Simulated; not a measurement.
# CH on Al(111), ontop start, 2x2 cell: work function, bands and core levels, part 2 of 5

Aim: how the adsorbate changes the work function, the valence spectrum and the core levels in CH on Al(111), ontop start, 2x2 cell.

DFT, PBE, plane-wave PAW, default files, scalar-relativistic.

So far, work function, upper face (eV): step 2 (the clean face) 4.02.

### Step 3. Relaxation

System of this step: Al16HC. The cell holds 18 atoms: 1 H, 1 C and 16 Al. Cell: a = 5.713 Å, b = 5.713 Å, c = 25.047 Å, α = 90.0°, β = 90.0°, γ = 60.0°. It derives from Al. How the cell was made: adsorbate; added: CH; site: ontop; coverage 0.25 monolayer; cell: 2x2; on one face. Regions: ad, 2 atoms (1 H and 1 C); L1, 4 atoms (4 Al); L2, 4 atoms (4 Al); L3, 4 atoms (4 Al); rest, 4 atoms (4 Al). Vacuum lies along c.

Levels and vacuum steps follow bond lengths, so the atoms are relaxed first. 8 atoms are held to stand for the bulk. A dipole correction cancels the field between unlike faces.

input.yaml

```yaml
crystal:
  lattice:
    - [5.713422792, 0.0, 0.0]
    - [2.856711396, 4.9479692804, 0.0]
    - [0.0, 0.0, 25.0474852626]
  atoms:
    - { symbol: H, position: [0.002840712, 0.0, 0.700568743] }
    - { symbol: C, position: [0.002679446, 0.0, 0.656652158] }
    - { symbol: Al, position: [0.0, 0.0, 0.578800032] }
    - { symbol: Al, position: [0.5, 0.0, 0.578800032] }
    - { symbol: Al, position: [0.0, 0.5, 0.578800032] }
    - { symbol: Al, position: [0.5, 0.5, 0.578800032] }
    - { symbol: Al, position: [0.833333333, 0.333333333, 0.485677107] }
    - { symbol: Al, position: [0.333333333, 0.333333333, 0.485677107] }
    - { symbol: Al, position: [0.833333333, 0.833333333, 0.485677107] }
    - { symbol: Al, position: [0.333333333, 0.833333333, 0.485677107] }
    - { symbol: Al, position: [0.166666667, 0.166666667, 0.392554182] }
    - { symbol: Al, position: [0.666666667, 0.166666667, 0.392554182] }
    - { symbol: Al, position: [0.166666667, 0.666666667, 0.392554182] }
    - { symbol: Al, position: [0.666666667, 0.666666667, 0.392554182] }
    - { symbol: Al, position: [0.0, 0.0, 0.299431257] }
    - { symbol: Al, position: [0.5, 0.0, 0.299431257] }
    - { symbol: Al, position: [0.0, 0.5, 0.299431257] }
    - { symbol: Al, position: [0.5, 0.5, 0.299431257] }
kpoints:
  mp_grid: { grid: [6, 6, 1] }
scf:
  occupations: { method: fermi_dirac, width: 0.05 }
  n_extra_bands: 14
hamiltonian:
  xc: pbe
  pseudopotentials: { kind: paw }
output:
  forces: true
  write_potential: true
  volumetric_format: []
efield:
  axis: 3
  dipole_correction: true
relax:
  f_tol: 0.03
  max_steps: 45
  constraints: [{ sites: [10, 11, 12, 13, 14, 15, 16, 17] }]
```

On the command line:

```console
$ dft run input.yaml --threads 4 --pin off --max-ram 12288MiB --backend cpu --events-out ev --progress --plain --runs-dir out
```

Numbers of over 12 decimals in the logs are rounded to 6 here.

What it wrote:

```text
[...]
Crystal: 18 atoms, lattice volume = 708.088 Å³
Basis set: ecut = 420 eV, 13907 PW (Γ), exchange–correlation on 80×80×360 points (8 copies of the dense FFT grid, shifted against one another)
Bands: 41, of which v1, the nominal top of the filled ones, is band 27 counted from 1 (26 counted from 0)
Symmetry: 1 space group operations
[...]
k-points: 20 of 36 (time reversal used)
[...]
SCF iter   1: F=—  HF=-8860.521241 eV  |F-HF|=—  |Δ(HF+E_count)|=         —  Δρ=1.98e-3  dr2=2.60e-1  ethr=1.77e-3  p=-0.075 e·Å  D=-1.92e-2 V/Å  ΔV_dip=0.48 eV  dr2_dipole=5.61e-2  V_vac-E_F(+/−)=4.47/3.99 eV  ⟨swp⟩=9.4  Hψ=5055  notcnv=0  defer=12
[...]
SCF iter   6: F=-8860.500987 eV  HF=-8860.500987 eV  |F-HF|=3.92e-7  |Δ(HF+E_count)|=   3.38e-6  Δρ=5.89e-6  dr2=4.40e-7  ethr=1.30e-8  p=-0.051 e·Å  D=-1.29e-2 V/Å  ΔV_dip=0.32 eV  dr2_dipole=1.66e-8  V_vac-E_F(+/−)=4.30/3.97 eV  ⟨swp⟩=10.8  Hψ=6895  notcnv=0
SCF 1 converged in 6 iterations: F = -8860.500987 eV  dr2 = 4.40e-7
[...]
relax step   1: F+E_penalty+E_count = -8860.50098705 eV  Δ(F+E_penalty+E_count) = +0.000e0 eV  max|allowed force component| = 1.996e0 eV/Å  Δτ_max = 0.0000 Å  (6 SCF iters, dr2 threshold 2.25e-5 eV, accepted)
[...]
SCF iter   5: F=-8860.710115 eV  HF=-8860.710112 eV  |F-HF|=2.54e-6  |Δ(HF+E_count)|=   3.05e-5  Δρ=2.24e-5  dr2=7.81e-6  ethr=1.89e-7  p=-0.030 e·Å  D=-7.75e-3 V/Å  ΔV_dip=0.19 eV  dr2_dipole=1.04e-6  V_vac-E_F(+/−)=4.17/3.98 eV  ⟨swp⟩=12.1  Hψ=7816  notcnv=0
SCF 2 converged in 5 iterations: F = -8860.710115 eV  dr2 = 7.81e-6
[...]
relax step   2: F+E_penalty+E_count = -8860.71011495 eV  Δ(F+E_penalty+E_count) = -2.091e-1 eV  max|allowed force component| = 9.087e-1 eV/Å  Δτ_max = 0.1948 Å  (5 SCF iters, dr2 threshold 1.00e-4 eV, accepted)
[...]
SCF iter   5: F=-8860.782477 eV  HF=-8860.782472 eV  |F-HF|=4.96e-6  |Δ(HF+E_count)|=   1.81e-5  Δρ=2.00e-5  dr2=5.58e-6  ethr=9.74e-8  p=-0.011 e·Å  D=-2.72e-3 V/Å  ΔV_dip=0.07 eV  dr2_dipole=1.41e-7  V_vac-E_F(+/−)=4.07/4.00 eV  ⟨swp⟩=12.8  Hψ=7870  notcnv=0
SCF 3 converged in 5 iterations: F = -8860.782477 eV  dr2 = 5.58e-6
[...]
relax step   3: F+E_penalty+E_count = -8860.78247731 eV  Δ(F+E_penalty+E_count) = -7.236e-2 eV  max|allowed force component| = 3.806e-1 eV/Å  Δτ_max = 0.1931 Å  (5 SCF iters, dr2 threshold 5.16e-5 eV, accepted)
[... from here on, the SCF cycles and remarks between the steps are left out ...]
relax step   4: F+E_penalty+E_count = -8860.85846049 eV  Δ(F+E_penalty+E_count) = -7.598e-2 eV  max|allowed force component| = 7.129e-1 eV/Å  Δτ_max = 0.1955 Å  (5 SCF iters, dr2 threshold 2.54e-5 eV, accepted)
relax step   5: F+E_penalty+E_count = -8861.05505320 eV  Δ(F+E_penalty+E_count) = -1.966e-1 eV  max|allowed force component| = 1.276e0 eV/Å  Δτ_max = 0.1955 Å  (5 SCF iters, dr2 threshold 8.92e-5 eV, accepted)
relax step   6: F+E_penalty+E_count = -8861.45270279 eV  Δ(F+E_penalty+E_count) = -3.976e-1 eV  max|allowed force component| = 1.893e0 eV/Å  Δτ_max = 0.1974 Å  (5 SCF iters, dr2 threshold 1.00e-4 eV, accepted)
relax step   7: F+E_penalty+E_count = -8862.01309076 eV  Δ(F+E_penalty+E_count) = -5.604e-1 eV  max|allowed force component| = 2.224e0 eV/Å  Δτ_max = 0.1943 Å  (5 SCF iters, dr2 threshold 1.00e-4 eV, accepted)
relax step   8: F+E_penalty+E_count = -8862.53363878 eV  Δ(F+E_penalty+E_count) = -5.205e-1 eV  max|allowed force component| = 1.234e0 eV/Å  Δτ_max = 0.1949 Å  (5 SCF iters, dr2 threshold 1.00e-4 eV, accepted)
relax step   9: F+E_penalty+E_count = -8862.90307481 eV  Δ(F+E_penalty+E_count) = -3.694e-1 eV  max|allowed force component| = 7.444e-1 eV/Å  Δτ_max = 0.1948 Å  (5 SCF iters, dr2 threshold 1.00e-4 eV, accepted)
relax step  10: F+E_penalty+E_count = -8863.11776877 eV  Δ(F+E_penalty+E_count) = -2.147e-1 eV  max|allowed force component| = 4.105e-1 eV/Å  Δτ_max = 0.1943 Å  (5 SCF iters, dr2 threshold 1.00e-4 eV, accepted)
relax step  11: F+E_penalty+E_count = -8863.23184553 eV  Δ(F+E_penalty+E_count) = -1.141e-1 eV  max|allowed force component| = 4.728e-1 eV/Å  Δτ_max = 0.2000 Å  (5 SCF iters, dr2 threshold 5.12e-5 eV, accepted)
relax step  12: F+E_penalty+E_count = -8863.39295322 eV  Δ(F+E_penalty+E_count) = -1.611e-1 eV  max|allowed force component| = 4.688e-1 eV/Å  Δτ_max = 0.1928 Å  (5 SCF iters, dr2 threshold 6.80e-5 eV, accepted)
relax step  13: F+E_penalty+E_count = -8863.57268154 eV  Δ(F+E_penalty+E_count) = -1.797e-1 eV  max|allowed force component| = 3.862e-1 eV/Å  Δτ_max = 0.2000 Å  (5 SCF iters, dr2 threshold 1.00e-4 eV, accepted)
relax step  14: F+E_penalty+E_count = -8863.70707844 eV  Δ(F+E_penalty+E_count) = -1.344e-1 eV  max|allowed force component| = 1.563e-1 eV/Å  Δτ_max = 0.2000 Å  (5 SCF iters, dr2 threshold 1.00e-4 eV, accepted)
relax step  15: F+E_penalty+E_count = -8863.72674241 eV  Δ(F+E_penalty+E_count) = -1.966e-2 eV  max|allowed force component| = 1.069e-1 eV/Å  Δτ_max = 0.1871 Å  (6 SCF iters, dr2 threshold 4.00e-6 eV, accepted)
relax step  16: F+E_penalty+E_count = -8863.73065533 eV  Δ(F+E_penalty+E_count) = -3.913e-3 eV  max|allowed force component| = 8.713e-3 eV/Å  Δτ_max = 0.0334 Å  (5 SCF iters, dr2 threshold 1.87e-6 eV, accepted)
[...]
SCF iter   3: F=-8863.730656 eV  HF=-8863.730656 eV  |F-HF|=1.31e-8  |Δ(HF+E_count)|=   1.51e-7  Δρ=1.11e-6  dr2=4.71e-8  ethr=1.89e-10  p=0.018 e·Å  D=4.49e-3 V/Å  ΔV_dip=-0.11 eV  dr2_dipole=3.57e-9  V_vac-E_F(+/−)=3.87/3.99 eV  ⟨swp⟩=8.7  Hψ=5979  notcnv=0
SCF 17 converged in 3 iterations: F = -8863.730656 eV  dr2 = 4.71e-8
relax step  17: F+E_penalty+E_count = -8863.73065562 eV  Δ(F+E_penalty+E_count) = -2.888e-7 eV  max|allowed force component| = 8.786e-3 eV/Å  Δτ_max = 0.0000 Å  (3 SCF iters, accepted)
NSCF: frozen V_eff on 20 k-points
[...]
WARN: The output density's exchange-correlation potential varies sharply where the density is thin. Do not read a vacuum level from v_tot or v_xc, or from such a field of the output density. On a cell that repeats whose density bears no net charge and no dipole along the vacuum's axis use v_es (v_loc + v_h of the components); under efield.dipole_correction with no amplitude use v_es + v_field, which holds any externa [...]
SCF converged after 3 iterations
Free energy (F): -8863.730656 eV
[...]
Internal energy: -8863.659392 eV  (E = F + TS)
E sigma→0 (E₀):  -8863.695024 eV
Entropy (-TS):   -0.071264 eV (-3.959 meV/atom)
Fermi energy:    0.679693 eV
Dipole field:    D = 0.004448 V/Å  (p = 0.017404 e·Å, saw-weighted, corrected)
Work function:   Φ+ = 3.8746 eV   Φ− = 3.9860 eV
[...]
--- Forces (eV/Å), atoms counted from 1 ---
  atom   1  H      0.00055812    -0.00268742    -0.00432723
  atom   2  C      0.00187039     0.00755631    -0.00066189
  atom   3  Al     0.00608658     0.00397800    -0.00037880
  atom   4  Al    -0.00720808     0.00481642     0.00402137
  atom   5  Al    -0.00005447    -0.00878633    -0.00053543
  atom   6  Al    -0.00111992    -0.00041930     0.00308229
  atom   7  Al     0.00011123    -0.00282996    -0.00680705
  atom   8  Al    -0.00015280    -0.00120641    -0.00821961
  atom   9  Al     0.00080226     0.00002430     0.00329845
  atom  10  Al    -0.00137423     0.00222244     0.00245903
  atom  11  Al     0.00017220     0.00030979    -0.01652926
  atom  12  Al    -0.00002746     0.04624981     0.01239877
  atom  13  Al     0.03939595    -0.02490842     0.01042409
  atom  14  Al    -0.03912416    -0.02470159     0.01000992
  atom  15  Al    -0.01623104    -0.00935863     0.01087707
  atom  16  Al     0.01627443    -0.00941492     0.01106244
  atom  17  Al    -0.00002716     0.01886513     0.01122853
  atom  18  Al     0.00004991     0.00029112    -0.04135122
  max |Σ_I F_I| component: 5.15e-5 eV/Å
--- Band table (eV; the first three rows and the last of 20) ---
  k-point 0: bands = [... 23 lower, -1.4751, -0.5414, -0.5403, -0.0399, 0.3435, 0.6136, 0.7217, 0.7219, ... 10 higher]
  k-point 1: bands = [... 23 lower, -0.9952, -0.4228, -0.3951, 0.0295, 0.5472, 0.7706, 0.9046, 1.1514, ... 10 higher]
  k-point 2: bands = [... 23 lower, -0.1604, 0.2235, 0.2919, 0.8991, 1.0168, 1.2050, 1.3011, 1.7297, ... 10 higher]
  k-point 19: bands = [... 23 lower, 0.0796, 0.1555, 0.6911, 1.0247, 1.2876, 1.3177, 1.4862, 1.6615, ... 10 higher]
--- Relaxed structure (17 steps of the walk, 17 accepted, 0 SCFs on fresh bases) ---
  F+E_penalty+E_count = -8863.73065562 eV   max|allowed force component| = 8.786e-3 eV/Å
  atoms:
    - { symbol: H, position: [0.166863, 0.166252, 0.663444] }
    - { symbol: C, position: [0.166992, 0.165955, 0.619544] }
    - { symbol: Al, position: [-0.00719872, -0.0078951, 0.581067] }
    - { symbol: Al, position: [0.514995, -0.00785313, 0.581025] }
    - { symbol: Al, position: [-0.00710036, 0.514234, 0.581094] }
    - { symbol: Al, position: [0.500220, 0.499649, 0.570109] }
    - { symbol: Al, position: [0.838069, 0.330963, 0.483762] }
    - { symbol: Al, position: [0.331035, 0.330921, 0.483772] }
    - { symbol: Al, position: [0.833400, 0.833270, 0.483709] }
    - { symbol: Al, position: [0.331209, 0.837679, 0.483695] }
    - { symbol: Al, position: [0.166666667, 0.166666667, 0.392554] }
    - { symbol: Al, position: [0.666667, 0.166666667, 0.392554] }
    - { symbol: Al, position: [0.166667, 0.666666667, 0.392554] }
    - { symbol: Al, position: [0.666667, 0.666666667, 0.392554] }
    - { symbol: Al, position: [0.0, 0.0, 0.299431257] }
    - { symbol: Al, position: [0.5, 0.0, 0.299431257] }
    - { symbol: Al, position: [0.0, 0.5, 0.299431257] }
    - { symbol: Al, position: [0.500000, 0.5, 0.299431257] }
```

The job ended after 2.9 min (4 threads of Arm Neoverse V2, shared host; peak memory 1.3 GiB; 12 min of CPU time).

Step by step:

| step | energy less that of the first step (eV) | largest force component (eV/Å) |
| --- | --- | --- |
| 1 | 0.0000 | 1.9962 |
| 2 | -0.2091 | 0.9087 |
| 3 | -0.2815 | 0.3806 |
| 4 | -0.3575 | 0.7129 |
| 5 | -0.5541 | 1.2761 |
| 6 | -0.9517 | 1.8929 |
| 7 | -1.5121 | 2.2237 |
| 8 | -2.0327 | 1.2341 |
| 9 | -2.4021 | 0.7444 |
| 10 | -2.6168 | 0.4105 |
| 11 | -2.7309 | 0.4728 |
| 12 | -2.8920 | 0.4688 |
| 13 | -3.0717 | 0.3862 |
| 14 | -3.2061 | 0.1563 |
| 15 | -3.2258 | 0.1069 |
| 16 | -3.2297 | 0.0087 |
| 17 | -3.2297 | 0.0088 |

The atoms that moved most (Å):

| atom | dx | dy | dz | length |
| --- | --- | --- | --- | --- |
| H1 | 1.412 | 0.823 | -0.930 | 1.880 |
| C2 | 1.413 | 0.821 | -0.929 | 1.880 |
| Al6 | 0.000 | -0.002 | -0.218 | 0.218 |
| Al3 | -0.064 | -0.039 | 0.057 | 0.094 |
| Al4 | 0.063 | -0.039 | 0.056 | 0.093 |
| Al5 | 0.000 | 0.070 | 0.057 | 0.091 |
| Al10 | 0.000 | 0.022 | -0.050 | 0.054 |
| Al7 | 0.020 | -0.012 | -0.048 | 0.053 |

This step gave:

- free energy: -8863.7307 eV
- energy at zero smearing: -8863.6950 eV
- smearing term TS: 0.07126 eV
- Fermi energy: 0.6797 eV
- symmetry operations: 1
- work function, upper face: 3.874 eV
- work function, lower face: 3.987 eV

The relaxation ends 179 meV an atom lower, with a largest force component of 0.0088 eV/Å on the free atoms. For the work function, upper face, step 2 gave 4.02 eV; this run, with 18 atoms, gives 3.87 eV (-4 %).

(Continued in part 3 of 5.)

[Logs are printed without paths, hosts, clocks, repeated set-up lines and the standing remarks that a program may print on its own settings, such as how far it seeks lower states.]

[Hosts, paths, dates, database ids (printed as entryN), source tags and the programs' standing remarks are cut or masked in the printed files.]

[Maps of the electrostatic potential energy from the program leave out the sawtooth potential of an applied field or a dipole correction, so their vacuum need not be flat; work functions include it.]
